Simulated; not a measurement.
# Scatterers in a linear B chain, part 3 of 5

Which defect blocks the current most, and in which spin?

DFT PBE, plane waves, PAW; relaxation of a chain's period (the session's first sound run).

So far, absolute moment (μB): step 4 (relaxation of the scattering region, 16 atoms, spin …) 7.72.

### 6. Relaxing the junction, 16 atoms, spin none, defect one B replaced by N

This step: DFT PBE, plane waves, PAW; relaxation of a junction in a chain, ends held.

System of this step: linear B chain, one B replaced by N. The cell holds 16 atoms: 15 B and 1 N. Cell: a = 7.500 Å, b = 7.500 Å, c = 24.551 Å, α = 90.0°, β = 90.0°, γ = 90.0°. Regions: held atoms, 8 atoms (8 B); free atoms, 8 atoms (7 B and 1 N). Vacuum lies along a and b. The structure's axis is c.

8 atoms at the defect are free to relax, while 8 stay where the perfect chain has them, so that the ends still repeat as a lead.

Input file input.yaml:

```yaml
crystal:
  lattice:
    - [7.5, 0.0, 0.0]
    - [0.0, 7.5, 0.0]
    - [0.0, 0.0, 24.5507607315]
  atoms:
    - { symbol: B, position: [0.5, 0.5, 0.0] }
    - { symbol: B, position: [0.5, 0.5, 0.063095705] }
    - { symbol: B, position: [0.5, 0.5, 0.126191409] }
    - { symbol: B, position: [0.5, 0.5, 0.189287114] }
    - { symbol: B, position: [0.5, 0.5, 0.252382818] }
    - { symbol: B, position: [0.5, 0.5, 0.315478523] }
    - { symbol: B, position: [0.5, 0.5, 0.378574227] }
    - { symbol: B, position: [0.5, 0.5, 0.441669932] }
    - { symbol: "N", position: [0.5, 0.5, 0.5] }
    - { symbol: B, position: [0.5, 0.5, 0.558330068] }
    - { symbol: B, position: [0.5, 0.5, 0.621425773] }
    - { symbol: B, position: [0.5, 0.5, 0.684521477] }
    - { symbol: B, position: [0.5, 0.5, 0.747617182] }
    - { symbol: B, position: [0.5, 0.5, 0.810712886] }
    - { symbol: B, position: [0.5, 0.5, 0.873808591] }
    - { symbol: B, position: [0.5, 0.5, 0.936904295] }
kpoints:
  mp_grid: { grid: [1, 1, 3] }
scf:
  occupations: { method: fermi_dirac, width: 0.05 }
hamiltonian:
  xc: pbe
relax:
  constraints: [{ sites: [0, 1, 2, 3, 12, 13, 14, 15] }]
  f_tol: 0.03
  max_steps: 40
```

Started as:

```
dft run input.yaml --threads 4 --pin off --max-ram 8192MiB --backend cpu --events-out ev --progress --plain --runs-dir out
```

Numbers of over 12 decimals in the logs are rounded to 6 here.

The program printed:

```text
[...]
Crystal: 16 atoms, lattice volume = 1380.980 Å³
Basis set: ecut = 420 eV, 26987 PW (Γ), exchange–correlation on 108×108×360 points (8 copies of the dense FFT grid, shifted against one another)
Bands: 41, of which v1, the nominal top of the filled ones, is band 25 counted from 1 (24 counted from 0)
Symmetry: 8 space group operations
k-points: 2 of 3 (time reversal used)
[...]
SCF iter   1: F=—  HF=-2699.480303 eV  |F-HF|=—  |Δ(HF+E_count)|=         —  Δρ=3.83e-3  dr2=7.97e-1  ethr=1.77e-3  ⟨swp⟩=5.0  Hψ=342  notcnv=0  defer=9
[...]
SCF iter   7: F=-2699.433208 eV  HF=-2699.433208 eV  |F-HF|=3.02e-7  |Δ(HF+E_count)|=   1.66e-6  Δρ=8.57e-6  dr2=1.59e-6  ethr=4.50e-8  ⟨swp⟩=4.0  Hψ=240  notcnv=0
SCF 1 converged in 7 iterations: F = -2699.433208 eV  dr2 = 1.59e-6
[...]
relax step   1: F+E_penalty+E_count = -2699.43320776 eV  Δ(F+E_penalty+E_count) = +0.000e0 eV  max|allowed force component| = 5.667e0 eV/Å  Δτ_max = 0.0000 Å  (7 SCF iters, dr2 threshold 2.25e-5 eV, accepted)
[...]
SCF iter   6: F=-2700.010457 eV  HF=-2700.010461 eV  |F-HF|=3.66e-6  |Δ(HF+E_count)|=   1.17e-5  Δρ=1.95e-5  dr2=1.05e-5  ethr=2.00e-7  ⟨swp⟩=3.0  Hψ=263  notcnv=0
SCF 2 converged in 6 iterations: F = -2700.010457 eV  dr2 = 1.05e-5
[...]
relax step   2: F+E_penalty+E_count = -2700.01045700 eV  Δ(F+E_penalty+E_count) = -5.772e-1 eV  max|allowed force component| = 2.057e0 eV/Å  Δτ_max = 0.0901 Å  (6 SCF iters, dr2 threshold 1.00e-4 eV, accepted)
SCF iter   1: F=—  HF=-2700.097262 eV  |F-HF|=—  |Δ(HF+E_count)|=         —  Δρ=2.88e-3  dr2=1.44e-1  ethr=2.49e-3  ⟨swp⟩=4.0  Hψ=232  notcnv=0  defer=8
[...]
SCF iter   5: F=-2700.071862 eV  HF=-2700.071907 eV  |F-HF|=4.41e-5  |Δ(HF+E_count)|=   1.89e-5  Δρ=3.08e-5  dr2=5.38e-5  ethr=2.00e-7  ⟨swp⟩=3.0  Hψ=272  notcnv=0
SCF 3 converged in 5 iterations: F = -2700.071862 eV  dr2 = 5.38e-5
[...]
relax step   3: F+E_penalty+E_count = -2700.07186241 eV  Δ(F+E_penalty+E_count) = -6.141e-2 eV  max|allowed force component| = 4.012e-1 eV/Å  Δτ_max = 0.0448 Å  (5 SCF iters, dr2 threshold 1.00e-4 eV, accepted)
[...]
relax step   4: F+E_penalty+E_count = -2700.07485245 eV  Δ(F+E_penalty+E_count) = -2.990e-3 eV  max|allowed force component| = 1.314e-2 eV/Å  Δτ_max = 0.0079 Å  (4 SCF iters, dr2 threshold 1.01e-5 eV, accepted)
[...]
SCF iter   4: F=-2700.074860 eV  HF=-2700.074860 eV  |F-HF|=8.68e-9  |Δ(HF+E_count)|=   2.14e-9  Δρ=4.49e-7  dr2=1.09e-8  ethr=2.00e-10  ⟨swp⟩=4.0  Hψ=240  notcnv=0
SCF 5 converged in 4 iterations: F = -2700.074860 eV  dr2 = 1.09e-8
relax step   5: F+E_penalty+E_count = -2700.07485995 eV  Δ(F+E_penalty+E_count) = -7.493e-6 eV  max|allowed force component| = 1.383e-2 eV/Å  Δτ_max = 0.0000 Å  (4 SCF iters, accepted)
[...]
the search or the solves at the SCF's close may have found levels that the self-consistency loop had missed (the run counts none). By its estimate they hold under 1e-12 electrons; where the run keeps them, the occupations were computed again with them
[...]
SCF converged after 4 iterations
Free energy (F): -2700.074860 eV
[...]
Internal energy: -2699.986249 eV  (E = F + TS)
E sigma→0 (E₀):  -2700.030555 eV
Entropy (-TS):   -0.088611 eV (-5.538 meV/atom)
Fermi energy:    -4.340393 eV
[...]
--- Forces (eV/Å), atoms counted from 1 ---
  atom   1  B     -0.00000000     0.00000000     0.00256314
  atom   2  B      0.00000000     0.00000000     0.11789383
  atom   3  B     -0.00000000     0.00000000    -0.09001215
  atom   4  B      0.00000000     0.00000000     0.87963352
  atom   5  B      0.00000000     0.00000000     0.00535704
  atom   6  B     -0.00000000     0.00000000     0.00833917
  atom   7  B      0.00000000     0.00000000    -0.00616691
  atom   8  B      0.00000000     0.00000000     0.01382536
  atom   9  N     -0.00000000     0.00000000    -0.00011025
  atom  10  B      0.00000000     0.00000000    -0.01343935
  atom  11  B      0.00000000     0.00000000     0.00418991
  atom  12  B      0.00000000     0.00000000    -0.00776322
  atom  13  B     -0.00000000     0.00000000    -1.01204229
  atom  14  B     -0.00000000     0.00000000     0.12121107
  atom  15  B     -0.00000000     0.00000000     0.05607547
  atom  16  B      0.00000000     0.00000000    -0.07956428
  max |Σ_I F_I| component: 9.94e-6 eV/Å
--- Band table (eV) ---
  k-point 0: bands = [... 21 lower, -5.1017, -4.6486, -4.6486, -4.5081, -4.5081, -3.6243, -3.6243, -3.3290, ... 12 higher]
  k-point 1: bands = [... 21 lower, -5.0345, -4.8108, -4.8108, -4.2901, -4.2901, -3.8939, -3.8939, -3.0121, ... 12 higher]
--- Relaxed structure (5 steps of the walk, 5 accepted, 0 SCFs on fresh bases) ---
  F+E_penalty+E_count = -2700.07485995 eV   max|allowed force component| = 1.383e-2 eV/Å
  atoms:
    - { symbol: B, position: [0.5, 0.5, 0.0] }
    - { symbol: B, position: [0.5, 0.5, 0.063095705] }
    - { symbol: B, position: [0.5, 0.5, 0.126191409] }
    - { symbol: B, position: [0.5, 0.5, 0.189287114] }
    - { symbol: B, position: [0.5, 0.5, 0.253994] }
    - { symbol: B, position: [0.5, 0.5, 0.318135] }
    - { symbol: B, position: [0.5, 0.5, 0.381604] }
    - { symbol: B, position: [0.5, 0.5, 0.446846] }
    - { symbol: N, position: [0.5, 0.5, 0.500765] }
    - { symbol: B, position: [0.5, 0.5, 0.554680] }
    - { symbol: B, position: [0.5, 0.5, 0.619922] }
    - { symbol: B, position: [0.5, 0.5, 0.683455] }
    - { symbol: B, position: [0.5, 0.5, 0.747617182] }
    - { symbol: B, position: [0.5, 0.5, 0.810712886] }
    - { symbol: B, position: [0.5, 0.5, 0.873808591] }
    - { symbol: B, position: [0.5, 0.5, 0.936904295] }
```

Elapsed: 9.8 s, on 4 threads of Intel Xeon Platinum 8488C (Sapphire Rapids), shared host; peak memory 1.1 GiB.

The steps of the relaxation:

```csv
step,energy less that of the first step (eV),largest force component (eV/Å)
1,0.0000,5.6673
2,-0.5772,2.0569
3,-0.6387,0.4012
4,-0.6416,0.0131
5,-0.6417,0.0138
```

The atoms that moved most (Å):

```csv
atom,dx,dy,dz,length
B8,0.000,0.000,0.127,0.127
B10,0.000,0.000,-0.090,0.090
B7,0.000,0.000,0.074,0.074
B6,0.000,0.000,0.065,0.065
B5,0.000,0.000,0.040,0.040
B11,0.000,0.000,-0.037,0.037
B12,0.000,0.000,-0.026,0.026
N9,0.000,0.000,0.019,0.019
```

Final coordinates:

```cif
data_structure
_symmetry_space_group_name_H-M 'P 1'
_symmetry_Int_Tables_number 1
_cell_length_a 7.5000
_cell_length_b 7.5000
_cell_length_c 24.5508
_cell_angle_alpha 90.000
_cell_angle_beta 90.000
_cell_angle_gamma 90.000
_cell_volume 1380.98
loop_
_atom_site_label
_atom_site_type_symbol
_atom_site_fract_x
_atom_site_fract_y
_atom_site_fract_z
_atom_site_occupancy
B1 B 0.50000 0.50000 0.00000 1
B2 B 0.50000 0.50000 0.06310 1
B3 B 0.50000 0.50000 0.12619 1
B4 B 0.50000 0.50000 0.18929 1
B5 B 0.50000 0.50000 0.25399 1
B6 B 0.50000 0.50000 0.31814 1
B7 B 0.50000 0.50000 0.38160 1
B8 B 0.50000 0.50000 0.44685 1
N9 N 0.50000 0.50000 0.50077 1
B10 B 0.50000 0.50000 0.55468 1
B11 B 0.50000 0.50000 0.61992 1
B12 B 0.50000 0.50000 0.68346 1
B13 B 0.50000 0.50000 0.74762 1
B14 B 0.50000 0.50000 0.81071 1
B15 B 0.50000 0.50000 0.87381 1
B16 B 0.50000 0.50000 0.93690 1
```

Numbers from this step:

```
energy at zero smearing : -2700.0306 eV
```

The largest force component on a free atom ends at 0.014 eV/Å, under the limit of 0.03. N ends nearest to B at 1.32 Å and B at 1.32 Å.

### 7. Transmission between the leads, 16 atoms, defect one B replaced by N

This step: DFT PBE, plane waves, PAW; transmission of a junction in a chain.

The transmission is computed for this geometry, without spin, unlike the transmission run before.

Input file input.yaml:

```yaml
crystal:
  lattice:
    - [7.5, 0.0, 0.0]
    - [0.0, 7.5, 0.0]
    - [0.0, 0.0, 24.5507607315]
  atoms:
    - { symbol: B, position: [0.5, 0.5, 0.0] }
    - { symbol: B, position: [0.5, 0.5, 0.063095705] }
    - { symbol: B, position: [0.5, 0.5, 0.126191409] }
    - { symbol: B, position: [0.5, 0.5, 0.189287114] }
    - { symbol: B, position: [0.5, 0.5, 0.2539939304] }
    - { symbol: B, position: [0.5, 0.5, 0.3181351129] }
    - { symbol: B, position: [0.5, 0.5, 0.3816039526] }
    - { symbol: B, position: [0.5, 0.5, 0.4468461406] }
    - { symbol: "N", position: [0.5, 0.5, 0.5007653678] }
    - { symbol: B, position: [0.5, 0.5, 0.5546801703] }
    - { symbol: B, position: [0.5, 0.5, 0.619922251] }
    - { symbol: B, position: [0.5, 0.5, 0.6834553225] }
    - { symbol: B, position: [0.5, 0.5, 0.747617182] }
    - { symbol: B, position: [0.5, 0.5, 0.810712886] }
    - { symbol: B, position: [0.5, 0.5, 0.873808591] }
    - { symbol: B, position: [0.5, 0.5, 0.936904295] }
kpoints:
  mp_grid: { grid: [1, 1, 5] }
scf:
  occupations: { method: fermi_dirac, width: 0.05 }
hamiltonian:
  xc: pbe
output:
  transmission:
    e_range: [-2, 2]
    de: 0.035
    kmesh: [1, 1]
    reduced_basis: true
    leads: [[15, 0]]
  dos: { projected: true, e_range: [-4, 3] }
  write_potential: true
  write_density: true
  volumetric_format: npy
```

The program printed:

```text
[...]
Crystal: 16 atoms, lattice volume = 1380.980 Å³
Basis set: ecut = 420 eV, 26987 PW (Γ)
Bands: 41, of which v1, the nominal top of the filled ones, is band 25 counted from 1 (24 counted from 0)
Symmetry: 8 space group operations
[...]
k-points: 3 of 5 (time reversal used)
[...]
SCF iter   1: F=—  HF=-2700.184186 eV  |F-HF|=—  |Δ(HF+E_count)|=         —  Δρ=4.27e-3  dr2=1.50e0  ethr=1.77e-3  ⟨swp⟩=8.3  Hψ=642  notcnv=0  defer=12
[...]
SCF iter  10: F=-2700.077450 eV  HF=-2700.077450 eV  |F-HF|=3.81e-9  |Δ(HF+E_count)|=   6.67e-9  Δρ=6.74e-7  dr2=1.13e-8  ethr=2.00e-10  ⟨swp⟩=23.7  Hψ=803  notcnv=0
SCF 1 converged in 10 iterations: F = -2700.077450 eV  dr2 = 1.13e-8
[...]
transmission: 31 of 186 steps passed
transmission: 62 of 186 steps passed
[...]
transmission: 186 of 186 steps passed
WARN: The output density's exchange-correlation potential varies sharply where the density is thin. Do not read a vacuum level from v_tot or v_xc, or from such a field of the output density. On a cell that repeats whose density bears no net charge and no dipole along the vacuum's axis use v_es (v_loc + v_h of the components); under efield.dipole_correction with no amplitude use v_es + v_field, which holds any externa [...]
SCF converged after 10 iterations
Free energy (F): -2700.077450 eV
[...]
Internal energy: -2699.995551 eV  (E = F + TS)
E sigma→0 (E₀):  -2700.036501 eV
Entropy (-TS):   -0.081900 eV (-5.119 meV/atom)
Fermi energy:    -4.359137 eV
[...]
--- Band table (eV) ---
  k-point 0: bands = [... 21 lower, -5.1019, -4.6485, -4.6485, -4.5090, -4.5090, -3.6243, -3.6243, -3.3288, ... 12 higher]
  k-point 1: bands = [... 21 lower, -5.0730, -4.7378, -4.7378, -4.3993, -4.3993, -3.7617, -3.7617, -3.1736, ... 12 higher]
  k-point 2: bands = [... 21 lower, -5.0160, -4.8396, -4.8396, -4.2404, -4.2404, -3.9513, -3.9513, -2.9365, ... 12 higher]
--- Transmission ---
  basis      : 497 plane waves across, 31 finite elements along
  points     : 1, standing for a mesh of 1 x 1
[...]
crystal 0  : B1, at the sites [15, 0], period 1.5490 Å, over 12.39 Å; its Hamiltonian steps by up to 10.8 meV
[...]
filled         : 1.9 meV under the level at which it is neutral
    channels       : 2.000000e0 a spin
[...]
junction   : crystal 0 to crystal 0, -0.20 to 22.80 Å
    transmission   : 1.499941e0 a spin
    error estimate : 3.583188e-4 a spin from the reduction of the transverse basis, at the most 5.101773e-4 at -0.775000 eV
    conductance    : 2.0614e14 S/m² at 300 K (2.0611e14 on every other energy)
    error estimate : 0.0 % from the energy spacing and 0.0 % from band edges of the leads and from resonances (wavevectors taken as independent; lower de), 0.0 % from the reduction of the transverse basis, 0.3 % from the steps of its leads' Hamiltonians or their offsets (lay more layers), 0.0 % from the distance to neutral
    resistance     : 1.2211e-3 Ω µm² beyond half of each lead's own
```

The job ended after 14 s (4 threads; peak memory 1.3 GiB; 50 s of CPU time).

This step gave:

| Item | Value |
| --- | --- |
| energy at zero smearing | -2700.0365 eV |
| transmission at the energy nearest the Fermi level, one spin | 1.500 |
| step of the lead's Hamiltonian | 10.8 meV |
| conductance of the junction | 1.497 G₀ |

Transmission, one spin against energy, zero at the Fermi level:

```csv
energy (eV),"transmission, one spin"
-2.000,0
-1.895,0
-1.790,0
-1.685,0
-1.615,0
-1.510,0
-1.405,0
-1.300,0
-1.195,0
-1.090,0
-0.985,0
-0.915,0.0852
-0.810,0.427
-0.705,0.721
-0.600,0.977
-0.495,1.19
-0.390,1.34
-0.285,1.44
-0.215,1.48
-0.110,1.51
-0.075,1.51
-0.005,1.50
0.100,1.47
0.205,1.42
0.310,1.37
0.415,1.32
0.485,1.29
0.590,1.26
0.695,1.24
0.800,1.23
0.905,1.23
1.010,1.25
1.115,1.27
1.185,1.29
1.290,1.31
1.395,1.34
1.500,1.38
1.605,1.41
1.710,1.43
1.815,1.46
1.885,1.47
```

The open channels of the lead, one spin by energy, zero at the Fermi level:

energy (eV), open channels of the lead, one spin and a bar:
```
    -2.00       0.00 
    -1.90       0.00 
    -1.79       0.00 
    -1.69       0.00 
    -1.58       0.00 
    -1.48       0.00 
    -1.37       0.00 
    -1.23       0.00 
    -1.12       0.00 
    -1.02       0.00 
    -0.92       2.00 ##############################
    -0.81       2.00 ##############################
    -0.70       2.00 ##############################
    -0.60       2.00 ##############################
    -0.49       2.00 ##############################
    -0.39       2.00 ##############################
    -0.28       2.00 ##############################
    -0.18       2.00 ##############################
    -0.07       2.00 ##############################
    -0.01       2.00 ##############################
     0.07       2.00 ##############################
     0.17       2.00 ##############################
     0.28       2.00 ##############################
     0.38       2.00 ##############################
     0.48       2.00 ##############################
     0.59       2.00 ##############################
     0.69       2.00 ##############################
     0.80       2.00 ##############################
     0.91       2.00 ##############################
     1.01       2.00 ##############################
     1.11       2.00 ##############################
     1.22       2.00 ##############################
     1.36       2.00 ##############################
     1.47       2.00 ##############################
     1.57       2.00 ##############################
     1.68       2.00 ##############################
     1.78       2.00 ##############################
     1.89       2.00 ##############################
     1.99       2.00 ##############################
```

Projected DOS an atom over height of the atomic layer and energy from the Fermi level. Layers: B B B B B B B B N B B B B B B B (hydrogen named only where alone); broadened by a Gaussian of 0.15 eV, since few k-points sample the long cell.

Ten even steps from '_' (0.0 states/eV) to '@' (8.0 states/eV), each cell a mean:
```
________________________________
________________________________
________________________________
..____..____________..____..____
________________________________
____________..______..__________
____________..______..__________
..________....______....________
..............______............
............__________..........
________________________________
________________________________
________________________________
________________________________
________________________________
________________________________
________________________________
________________________________
________________________________
________________________________
________________..______________
______________::@@::____________
```
Columns: height of the atomic layer (Å) from 0 to 23.0 (not evenly spaced); rows upwards: energy from the Fermi level (eV) from -3.98 to 1.47.

By hand: the program gives 2.0614 × 10^14 S/m² over the cell's cross-section of 56.25 Å² = 5.625 × 10^-19 m², so one cell conducts 1.160 × 10^-4 S. Divided by G0 = 2e²/h = 7.748 × 10^-5 S this is 1.50 G0, a resistance of 8.62 kΩ.

The conductance is 1.50 G₀, with 2 channels a spin open in the lead. The lead's Hamiltonian steps by 10.8 meV, which the program lets pass, though it counts in the error estimate.

(Continued in part 4 of 5.)

[Logs are printed without paths, hosts, clocks, repeated set-up lines and the standing remarks that a program may print on its own settings, such as how far it seeks lower states.]

[Hosts, paths, dates, database ids (printed as entryN), source tags and the programs' standing remarks are cut or masked in the printed files.]
